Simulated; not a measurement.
# BaZrSe3 (model cell, started as cubic perovskite with Zr in the octahedra): from the cell to its phonons

Wanted: phonon frequencies of BaZrSe3 (model cell, started as cubic perovskite with Zr in the octahedra) and what follows from them.

Calculated with an electronic-structure code; DFT PBEsol, scalar-relativistic, plane waves, PAW; PAW set soft_1.

The structure was built from a prototype and need not be the compound's stable phase.

## Step 1: The structure

The structure is cubic, space group Pm-3m (No. 221). Conventional cell: a = 5.292 Å, b = 5.292 Å, c = 5.292 Å, α = 90.00°, β = 90.00°, γ = 90.00°. Nearest to Ba lie 12 Se at 3.74 Å. Zr has 6 Se at 2.65 Å nearest. Nearest to Se lie 2 Zr at 2.65 Å and 4 Ba at 3.74 Å. Farther neighbours and most contacts between anions are not listed.

## Step 2: Relaxation, k-mesh 6×6×6, smearing width 0.01 eV

Harmonic phonons are second derivatives at a point where the forces vanish, and they are wanted at zero stress, so atoms and cell are relaxed first.

Input file input.yaml:

```yaml
crystal:
  lattice:
    - [5.292, 0.0, 0.0]
    - [0.0, 5.292, 0.0]
    - [0.0, 0.0, 5.292]
  atoms:
    - { symbol: Ba, position: [0.0, 0.0, 0.0] }
    - { symbol: Zr, position: [0.5, 0.5, 0.5] }
    - { symbol: Se, position: [0.5, 0.5, 0.0] }
    - { symbol: Se, position: [0.5, 0.0, 0.5] }
    - { symbol: Se, position: [0.0, 0.5, 0.5] }
kpoints:
  mp_grid: { grid: [6, 6, 6] }
hamiltonian:
  xc: pbesol
  pseudopotentials: { kind: paw, paw: { folder: soft_1 }, xc_functional: pbe }
scf:
  occupations: { method: gaussian, width: 0.01 }
output:
  forces: true
  stress: true
  eigenvalues: true
relax:
  adjacent_minimum: "off"
  f_tol: 0.005
  max_steps: 80
  cell: { stress_tol: 0.05 }
```

Launch:

```bash
> dft run input.yaml --threads 4 --pin off --max-ram 16384MiB --backend cpu --events-out ev --progress --plain --runs-dir out
```

Numbers of over 12 decimals in the logs are rounded to 6 here.

Output:

```text
Engine: dft, aarch64-unknown-linux-gnu
Pseudopotentials: kind: paw
Pseudopotential: Ba, paw, valence charge 10, recommended cutoff 420 eV (normal), soft_1/Ba.paw
Pseudopotential: Zr, paw, valence charge 12, recommended cutoff 420 eV (normal), soft_1/Zr.paw
Pseudopotential: Se, paw, valence charge 16, recommended cutoff 420 eV (normal), soft_1/Se.paw
Functional definition: PBEsol
  exchange = pbesol_x
  correlation = pbesol_c
Crystal: 5 atoms, lattice volume = 148.204 Å³
Basis set: ecut = 420 eV, 2945 PW (Γ), exchange–correlation on 72×72×72 points (8 copies of the dense FFT grid, shifted against one another)
Bands: 42, of which v1, the nominal top of the filled ones, is band 35 counted from 1 (34 counted from 0)
Symmetry: 48 space group operations
Space group: Pm-3m (ITA 221), of the structure as read, at distance tolerance 5.3e-5 Å
k-points: 20 of 216
Non-local potential: Ba, projectors of the file, l = 0: 3, l = 1: 2, l = 2: 2, l = 3: 2
Non-local potential: Zr, projectors of the file, l = 0: 3, l = 1: 2, l = 2: 2, l = 3: 1
Non-local potential: Se, projectors of the file, l = 0: 2, l = 1: 2, l = 2: 3, l = 3: 1
PAW form: soft (Blöchl's): semilocal exchange-correlation on the pseudo side does not see the compensation charge
PAW frozen core: Ba, regenerated for the run's functional, and the local potential with it (the file was generated under x = pbe(κ = 0.804, μ = 0.219515), c = pbe(β = 0.066725))
PAW frozen core: Zr, regenerated for the run's functional, and the local potential with it (the file was generated under x = pbe(κ = 0.804, μ = 0.219515), c = pbe(β = 0.066725))
PAW frozen core: Se, regenerated for the run's functional, and the local potential with it (the file was generated under x = pbe(κ = 0.804, μ = 0.219515), c = pbe(β = 0.066725))
PAW one-centre angular grid: Ba, 194 points (default); XC on 64 Gauss nodes
PAW one-centre angular grid: Zr, 590 points (default); XC on 64 Gauss nodes
PAW one-centre angular grid: Se, 590 points (default); XC on 64 Gauss nodes
Initial density: superposition of atomic densities (chi_scale 0.1, normalization cell, long waves kept (reshape's long-wave potential 0.00 eV rms))
Initial wavefunctions: pseudopotential atomic-orbital guess
Functional: x = pbesol(κ = 0.804, μ = 0.123457), c = pbesol(β = 0.046)
SCF iter   1: F=—  HF=-26273.713587 eV  |F-HF|=—  |Δ(HF+E_count)|=         —  Δρ=4.66e-2  dr2=6.23e0  ethr=3.10e-3  ⟨swp⟩=9.2  Hψ=3701  notcnv=0
preconditioner: auto → Resta (q_TF=auto, 2.408 Å⁻¹)  ε∞=4.5  [insulator: Δε(μ)=0.141 eV  Ē_g=8.874 eV  σ=0.010 eV  W_gap=1.00  n_scr=32 (ndim 8)  ℏωp=16.7 eV  f_vac=0.000  D(μ)=0.00/eV (n_scr^D=0)  ε∞_Penn≈4.5]
SCF iter   2: F=—  HF=-26272.328838 eV  |F-HF|=—  |Δ(HF+E_count)|=    1.38e0  Δρ=2.22e-2  dr2=1.32e0  ethr=3.10e-3  ⟨swp⟩=3.0  Hψ=1369  notcnv=0  defer=46
SCF iter   3: F=—  HF=-26271.967054 eV  |F-HF|=—  |Δ(HF+E_count)|=   3.62e-1  Δρ=5.17e-3  dr2=4.51e-2  ethr=1.88e-3  ⟨swp⟩=3.1  Hψ=1253  notcnv=0  defer=46
SCF iter   4: F=—  HF=-26271.956619 eV  |F-HF|=—  |Δ(HF+E_count)|=   1.04e-2  Δρ=2.68e-3  dr2=1.54e-2  ethr=6.45e-5  ⟨swp⟩=3.0  Hψ=1708  notcnv=0  defer=47
SCF iter   5: F=—  HF=-26271.956221 eV  |F-HF|=—  |Δ(HF+E_count)|=   3.98e-4  Δρ=8.04e-4  dr2=1.23e-3  ethr=2.20e-5  ⟨swp⟩=2.8  Hψ=1180  notcnv=0  defer=47
SCF iter   6: F=—  HF=-26271.956511 eV  |F-HF|=—  |Δ(HF+E_count)|=   2.91e-4  Δρ=1.97e-4  dr2=1.27e-4  ethr=1.75e-6  ⟨swp⟩=2.2  Hψ=1244  notcnv=0  defer=47
SCF iter   7: F=—  HF=-26271.956546 eV  |F-HF|=—  |Δ(HF+E_count)|=   3.50e-5  Δρ=4.77e-5  dr2=5.08e-6  ethr=1.81e-7  ⟨swp⟩=2.0  Hψ=1133  notcnv=0  defer=47
SCF iter   8: F=—  HF=-26271.956580 eV  |F-HF|=—  |Δ(HF+E_count)|=   3.36e-5  Δρ=1.03e-5  dr2=2.44e-7  ethr=7.25e-9  ⟨swp⟩=2.0  Hψ=1490  notcnv=0  defer=47
SCF iter   9: F=-26271.956580 eV  HF=-26271.956580 eV  |F-HF|=4.29e-10  |Δ(HF+E_count)|=   1.81e-7  Δρ=2.56e-6  dr2=1.26e-8  ethr=1.43e-10  ⟨swp⟩=11.6  Hψ=4106  notcnv=0
SCF 1 converged in 9 iterations: F = -26271.956580 eV  dr2 = 1.26e-8
  greatest PAW one-centre occupation: 1.000 electrons in one spin orbital (limit 2), on the Se atom at site 3 (counted from 0), in its partial waves of l = 2
relax step   1: F+E_penalty+E_count = -26271.95658023 eV  Δ(F+E_penalty+E_count) = +0.000e0 eV  max|allowed force component| = 6.826e-29 eV/Å  Δτ_max = 0.0000 Å  P = -3.070 GPa  Ω = 148.204 Å³  (9 SCF iters, dr2 threshold 1.00e-7 eV, accepted)
Crystal: 5 atoms, lattice volume = 137.522 Å³
Basis set: ecut = 420 eV, 2721 PW (Γ), exchange–correlation on 72×72×72 points (8 copies of the dense FFT grid, shifted against one another)
Initial density: handed on by an earlier stage of this run
Initial wavefunctions: those handed on with the density
iter 1 solved again at ethr=2.39e-4 eV; its pass at ethr=3.10e-3 eV (dr2=1.67e-1 eV) is discarded
SCF iter   1: F=—  HF=-26272.051920 eV  |F-HF|=—  |Δ(HF+E_count)|=         —  Δρ=6.91e-3  dr2=1.73e-1  ethr=2.39e-4  ⟨swp⟩=1.3  Hψ=3971  notcnv=0
preconditioner: auto → LDOS  [metal: Δε(μ)=0.005 eV  Ē_g=9.446 eV  σ=0.010 eV  W_gap=0.29  n_scr=32 (ndim 8)  ℏωp=17.3 eV  f_vac=0.012  D(μ)=5.84/eV (n_scr^D=56)  β→1.0]
SCF iter   2: F=—  HF=-26272.020828 eV  |F-HF|=—  |Δ(HF+E_count)|=   3.11e-2  Δρ=2.61e-3  dr2=1.53e-2  ethr=2.39e-4  ⟨swp⟩=2.4  Hψ=1113  notcnv=0
SCF iter   3: F=—  HF=-26272.019396 eV  |F-HF|=—  |Δ(HF+E_count)|=   1.43e-3  Δρ=1.05e-3  dr2=3.64e-3  ethr=2.18e-5  ⟨swp⟩=2.6  Hψ=1372  notcnv=0
SCF iter   4: F=—  HF=-26272.018913 eV  |F-HF|=—  |Δ(HF+E_count)|=   4.83e-4  Δρ=2.43e-4  dr2=1.11e-4  ethr=5.20e-6  ⟨swp⟩=2.4  Hψ=1673  notcnv=0
SCF iter   5: F=—  HF=-26272.018731 eV  |F-HF|=—  |Δ(HF+E_count)|=   1.82e-4  Δρ=1.01e-4  dr2=2.20e-5  ethr=1.59e-7  ⟨swp⟩=2.0  Hψ=1584  notcnv=0
SCF iter   6: F=-26272.018728 eV  HF=-26272.018729 eV  |F-HF|=1.59e-7  |Δ(HF+E_count)|=   2.81e-6  Δρ=1.15e-5  dr2=2.87e-7  ethr=7.14e-10  ⟨swp⟩=5.0  Hψ=4037  notcnv=0
SCF 2 converged in 6 iterations: F = -26272.018728 eV  dr2 = 2.87e-7
  greatest PAW one-centre occupation: 1.000 electrons in one spin orbital (limit 2), on the Se atom at site 4 (counted from 0), in its partial waves of l = 2
relax step   2: F+E_penalty+E_count = -26272.01872840 eV  Δ(F+E_penalty+E_count) = -6.215e-2 eV  max|allowed force component| = 6.995e-30 eV/Å  Δτ_max = 0.0000 Å  P = +1.501 GPa  Ω = 137.522 Å³  energy of the carried Pulay correction = +6.731e-4 eV  (6 SCF iters, dr2 threshold 5.00e-7 eV, accepted)
Crystal: 5 atoms, lattice volume = 140.856 Å³
Basis set: ecut = 420 eV, 2777 PW (Γ), exchange–correlation on 72×72×72 points (8 copies of the dense FFT grid, shifted against one another)
iter 1 solved again at ethr=2.30e-5 eV; its pass at ethr=3.10e-3 eV (dr2=1.61e-2 eV) is discarded
SCF iter   1: F=—  HF=-26272.036718 eV  |F-HF|=—  |Δ(HF+E_count)|=         —  Δρ=2.13e-3  dr2=1.68e-2  ethr=2.30e-5  ⟨swp⟩=2.2  Hψ=3925  notcnv=0
preconditioner: auto → Resta (q_TF=auto, 2.428 Å⁻¹)  ε∞=4.3  [insulator: Δε(μ)=0.081 eV  Ē_g=9.457 eV  σ=0.010 eV  W_gap=1.00  n_scr=32 (ndim 8)  ℏωp=17.1 eV  f_vac=0.019  D(μ)=0.00/eV (n_scr^D=0)  ε∞_Penn≈4.3]
SCF iter   2: F=—  HF=-26272.032824 eV  |F-HF|=—  |Δ(HF+E_count)|=   3.89e-3  Δρ=5.46e-4  dr2=4.67e-4  ethr=2.30e-5  ⟨swp⟩=3.0  Hψ=1255  notcnv=0
preconditioner: auto → LDOS  [metal: Δε(μ)=0.009 eV  Ē_g=9.426 eV  σ=0.010 eV  W_gap=0.48  n_scr=32 (ndim 8)  ℏωp=17.1 eV  f_vac=0.019  D(μ)=2.54/eV (n_scr^D=18)  β→1.0]
SCF iter   3: F=—  HF=-26272.032682 eV  |F-HF|=—  |Δ(HF+E_count)|=   1.41e-4  Δρ=1.65e-4  dr2=2.62e-5  ethr=6.67e-7  ⟨swp⟩=2.0  Hψ=1680  notcnv=0
SCF iter   4: F=—  HF=-26272.032681 eV  |F-HF|=—  |Δ(HF+E_count)|=   1.19e-6  Δρ=7.87e-5  dr2=1.64e-5  ethr=3.74e-8  ⟨swp⟩=2.0  Hψ=1520  notcnv=0
SCF iter   5: F=—  HF=-26272.032678 eV  |F-HF|=—  |Δ(HF+E_count)|=   3.03e-6  Δρ=2.85e-5  dr2=2.83e-6  ethr=2.34e-8  ⟨swp⟩=2.0  Hψ=1523  notcnv=0
SCF iter   6: F=-26272.032678 eV  HF=-26272.032678 eV  |F-HF|=8.40e-9  |Δ(HF+E_count)|=   3.62e-7  Δρ=4.29e-6  dr2=1.88e-8  ethr=7.14e-10  ⟨swp⟩=5.2  Hψ=3139  notcnv=0
SCF 3 converged in 6 iterations: F = -26272.032678 eV  dr2 = 1.88e-8
  greatest PAW one-centre occupation: 1.000 electrons in one spin orbital (limit 2), on the Se atom at site 2 (counted from 0), in its partial waves of l = 2
relax step   3: F+E_penalty+E_count = -26272.03267774 eV  Δ(F+E_penalty+E_count) = -1.395e-2 eV  max|allowed force component| = 7.205e-30 eV/Å  Δτ_max = 0.0000 Å  P = -0.104 GPa  Ω = 140.856 Å³  energy of the carried Pulay correction = +4.577e-4 eV  (6 SCF iters, dr2 threshold 5.00e-7 eV, accepted)
[...]
relax step   4: F+E_penalty+E_count = -26272.03276546 eV  Δ(F+E_penalty+E_count) = -8.772e-5 eV  max|allowed force component| = 2.873e-29 eV/Å  Δτ_max = 0.0000 Å  P = -0.004 GPa  Ω = 140.636 Å³  energy of the carried Pulay correction = +4.717e-4 eV  (5 SCF iters, dr2 threshold 2.69e-8 eV, accepted)
Initial wavefunctions: pseudopotential atomic-orbital guess (no wavefunctions were taken with the density)
iter 1 solved again at ethr=1.36e-7 eV; its pass at ethr=3.10e-3 eV (dr2=9.53e-5 eV) is discarded
SCF iter   1: F=—  HF=-26272.032213 eV  |F-HF|=—  |Δ(HF+E_count)|=         —  Δρ=2.34e-5  dr2=1.12e-7  ethr=1.36e-7  ⟨swp⟩=3.0  Hψ=6092  notcnv=0
preconditioner: auto → LDOS  [metal: Δε(μ)=0.007 eV  Ē_g=9.434 eV  σ=0.010 eV  W_gap=0.36  n_scr=32 (ndim 8)  ℏωp=17.2 eV  f_vac=0.017  D(μ)=2.82/eV (n_scr^D=18)  β→1.0]
SCF iter   2: F=—  HF=-26272.032235 eV  |F-HF|=—  |Δ(HF+E_count)|=   2.25e-5  Δρ=6.46e-6  dr2=1.15e-7  ethr=1.60e-10  ⟨swp⟩=2.8  Hψ=1681  notcnv=0
SCF iter   3: F=—  HF=-26272.032235 eV  |F-HF|=—  |Δ(HF+E_count)|=   1.31e-7  Δρ=2.66e-6  dr2=1.34e-8  ethr=1.60e-10  ⟨swp⟩=2.0  Hψ=1520  notcnv=0
SCF iter   4: F=—  HF=-26272.032235 eV  |F-HF|=—  |Δ(HF+E_count)|=   4.74e-9  Δρ=4.72e-7  dr2=3.06e-10  ethr=1.91e-11  ⟨swp⟩=2.0  Hψ=1520  notcnv=0
SCF iter   5: F=-26272.032235 eV  HF=-26272.032235 eV  |F-HF|=3.64e-12  |Δ(HF+E_count)|=  1.96e-10  Δρ=8.07e-8  dr2=8.02e-12  ethr=1.00e-12  ⟨swp⟩=5.2  Hψ=3281  notcnv=0
SCF 5 converged in 5 iterations: F = -26272.032235 eV  dr2 = 8.02e-12
relax step   5: F+E_penalty+E_count = -26272.03223520 eV  Δ(F+E_penalty+E_count) = +5.303e-4 eV  max|allowed force component| = 2.531e-29 eV/Å  Δτ_max = 0.0000 Å  P = -0.001 GPa  Ω = 140.636 Å³  stress off target by 1.30e-3 GPa  SCF on the basis re-selected at this cell (its energy is not comparable with the rows above)  (5 SCF iters)
basis re-selected at this cell: Δ(F+E_penalty+E_count) = +5.303e-4 eV, ΔP = +0.002 GPa vs the last step (what re-selecting the basis moved, of the pressure what is left beyond the Pulay correction that the steps carried, after the strain that the cell walked since its last selection, with what the two solves' SCF thresholds leave and, on support functions, any second-order correction that the steps lacked; it is no m [...]
SCF converged after 5 iterations
Free energy (F): -26272.032235 eV
Harris-Foulkes:  -26272.032235 eV  (|F-HF|=3.64e-12)
Internal energy: -26272.032094 eV  (E = F + TS)
E sigma→0 (E₀):  -26272.032165 eV
Entropy (-TS):   -0.000141 eV (-0.028 meV/atom)
Fermi energy:    8.786400 eV
--- Per-component energies (eV) ---
  E_band       = -1311.636113
  E_kinetic    = 809.904266
  E_local      = -9863.484381  (includes V_loc(G=0)·N_el)
  E_nonlocal   = -890.766197
  E_hartree    = 4960.905753
  E_xc         = -605.963916
  E_vxc        = -584.207748  (∫ρ·V_xc dr)
  E_paw        = -14278.134214  (= ΣΔE_a)
  E_vpaw       = -704.892336  (= ΣTr[D̂ρ^β])
  E_aug_tail   = -0.001103  (compensation charges beyond the density's cutoff)
  E_ewald      = -6407.834815
  E_core_change = 3.342514  (= ΣΔE_core)
  E_smearing   = -0.000141  (= −TS)
  E_closure    = -0.000000  (closes the sum)
  Σ components = -26272.032235   (vs F -26272.032235, Δ=0.00e0)
--- Forces (eV/Å), atoms counted from 1 ---
  atom   1  Ba    -0.00000000     0.00000000    -0.00000000
  atom   2  Zr    -0.00000000    -0.00000000     0.00000000
  atom   3  Se     0.00000000     0.00000000    -0.00000000
  atom   4  Se     0.00000000    -0.00000000    -0.00000000
  atom   5  Se    -0.00000000    -0.00000000     0.00000000
  max |Σ_I F_I| component: 4.17e-29 eV/Å
--- Stress (GPa, compression-positive) ---
       -0.001303       0.000000      -0.000000
        0.000000      -0.001303       0.000000
       -0.000000       0.000000      -0.001303
  P = ⅓ Tr σ = -0.0013 GPa (-0.013 kbar)
--- Band table (eV; the first three rows and the last of 20) ---
  k-point 0: bands = [... 31 lower, 7.4294, 8.3760, 8.3760, 8.3760, 8.7897, 8.7897, 8.7897, 10.5997, ... 3 higher]
  k-point 1: bands = [... 31 lower, 7.1905, 7.5142, 8.1396, 8.1396, 8.8275, 9.5892, 9.5892, 10.8504, ... 3 higher]
  k-point 2: bands = [... 31 lower, 6.4848, 6.8163, 7.9885, 7.9885, 8.9088, 10.6748, 10.6748, 11.0186, ... 3 higher]
  k-point 19: bands = [... 31 lower, 4.9476, 8.7831, 8.7831, 8.7831, 11.6222, 11.6222, 11.6222, 11.8341, ... 3 higher]
--- Relaxed structure (4 steps of the walk, 4 accepted, 1 SCFs on fresh bases) ---
  F+E_penalty+E_count = -26272.03223520 eV   max|allowed force component| = 2.531e-29 eV/Å   (the final SCF, on the basis selected at the relaxed cell)
  cell:  # Å, volume = 140.6356 Å³
    - [5.200340, 0, 0]
    - [0, 5.200340, 0.0]
    - [0, 0, 5.200340]
  atoms:
    - { symbol: Ba, position: [0, 0, 0] }
    - { symbol: Zr, position: [0.500000, 0.500000, 0.500000] }
    - { symbol: Se, position: [0.500000, 0.500000, 0] }
    - { symbol: Se, position: [0.500000, 0, 0.500000] }
    - { symbol: Se, position: [0, 0.500000, 0.500000] }
```

The job ended after 10 s (4 threads of Arm Neoverse V2, shared host; peak memory 0.55 GiB; 37 s of CPU time).

Relaxation path:

| step | energy less that of the first step (eV) | largest force component (eV/Å) | pressure (GPa) | volume (Å³) |
| --- | --- | --- | --- | --- |
| 1 | 0.0000 | 0.0000 | -3.07 | 148.20 |
| 2 | -0.0621 | 0.0000 | 1.50 | 137.52 |
| 3 | -0.0761 | 0.0000 | -0.10 | 140.86 |
| 4 | -0.0762 | 0.0000 | 0.00 | 140.64 |
| 5* | -0.0757 | 0.0000 | 0.00 | 140.64 |

Relaxation steps marked * repeat the geometry before them on a plane-wave basis chosen anew for their cell, so energy and pressure can jump there.

The run keeps the 48 symmetry operations that it works with, so distortions that break them were not tested.

| conventional cell, symmetrised | before | after | change |
| --- | --- | --- | --- |
| a (Å) | 5.292 | 5.200 | -1.7 % |
| b (Å) | 5.292 | 5.200 | -1.7 % |
| c (Å) | 5.292 | 5.200 | -1.7 % |
| volume (Å³/atom) | 29.64 | 28.13 | -5.1 % |

Final coordinates:

```xyz
5
Lattice="5.2003 0.0000 0.0000 0.0000 5.2003 0.0000 0.0000 0.0000 5.2003" Properties=species:S:1:pos:R:3 pbc="T T T"
Ba    0.0000    0.0000    0.0000
Zr    2.6002    2.6002    2.6002
Se    2.6002    2.6002    0.0000
Se    2.6002    0.0000    2.6002
Se    0.0000    2.6002    2.6002
```

Numbers from this step:

| Item | Value |
| --- | --- |
| pressure | -0.001303 GPa |
| volume per atom | 28.13 Å³ |
| gap on the k-mesh | 0.006521 eV |
| direct gap on mesh | 0.4136 eV |

In this step the volume went from 29.64 to 28.13 Å³/atom.

## Step 3: Relaxation, k-mesh 8×8×8, smearing width 0.1 eV

The relaxation is repeated from its end, on the mesh and smearing that suit the cell and gap now reached.

input.yaml, the sections that differ from step 2:

```yaml
crystal:
  lattice:
    - [5.2003402265, 0.0, 0.0]
    - [0.0, 5.2003402265, 0.0]
    - [0.0, 0.0, 5.2003402265]
  atoms:
    - { symbol: Ba, position: [0.0, 0.0, 0.0] }
    - { symbol: Zr, position: [0.5, 0.5, 0.5] }
    - { symbol: Se, position: [0.5, 0.5, 0.0] }
    - { symbol: Se, position: [0.5, 0.0, 0.5] }
    - { symbol: Se, position: [0.0, 0.5, 0.5] }
kpoints:
  mp_grid: { grid: [8, 8, 8] }
scf:
  occupations: { method: gaussian, width: 0.1 }
output:
  forces: true
  stress: true
  eigenvalues: true
  write_density: true
  write_potential: true
  elf: true
  volumetric_format: npy
# hamiltonian, relax: as in step 2
```

Output:

```text
[...]
Crystal: 5 atoms, lattice volume = 140.636 Å³
Basis set: ecut = 420 eV, 2777 PW (Γ), exchange–correlation on 72×72×72 points (8 copies of the dense FFT grid, shifted against one another)
Bands: 42, of which v1, the nominal top of the filled ones, is band 35 counted from 1 (34 counted from 0)
Symmetry: 48 space group operations
[...]
k-points: 35 of 512
[...]
cell:  # Å, volume = 140.6356 Å³
    - [5.2003402265, 0.0, 0.0]
    - [0.0, 5.2003402265, 0.0]
    - [0.0, 0.0, 5.2003402265]
  atoms:
    - { symbol: Ba, position: [0.0, 0.0, 0.0] }
    - { symbol: Zr, position: [0.500000, 0.500000, 0.500000] }
    - { symbol: Se, position: [0.500000, 0.500000, 0.0] }
    - { symbol: Se, position: [0.500000, 0.0, 0.500000] }
    - { symbol: Se, position: [0.0, 0.500000, 0.500000] }
[key lines of the parts left out:]
SCF converged after 5 iterations
Free energy (F): -26272.037691 eV
Fermi energy:    8.794245 eV
P = ⅓ Tr σ = -0.0355 GPa (-0.355 kbar)
```

Wall time 7.6 s (4 threads); peak memory 0.59 GiB.

Little changed from the start: no atom moved by 0.005 Å and no cell edge by 0.1 %.

This step gave:

```
pressure           : -0.03552 GPa
gap on the k-mesh  : 0.01808 eV
direct gap on mesh : 0.4232 eV
```

In this step the volume went from 28.13 to 28.13 Å³/atom.

(Part 1 of 3 ends here.)

[Logs are printed without paths, hosts, clocks, repeated set-up lines and the standing remarks that a program may print on its own settings, such as how far it seeks lower states.]

[Hosts, paths, dates, database ids (printed as entryN), source tags and the programs' standing remarks are cut or masked in the printed files.]
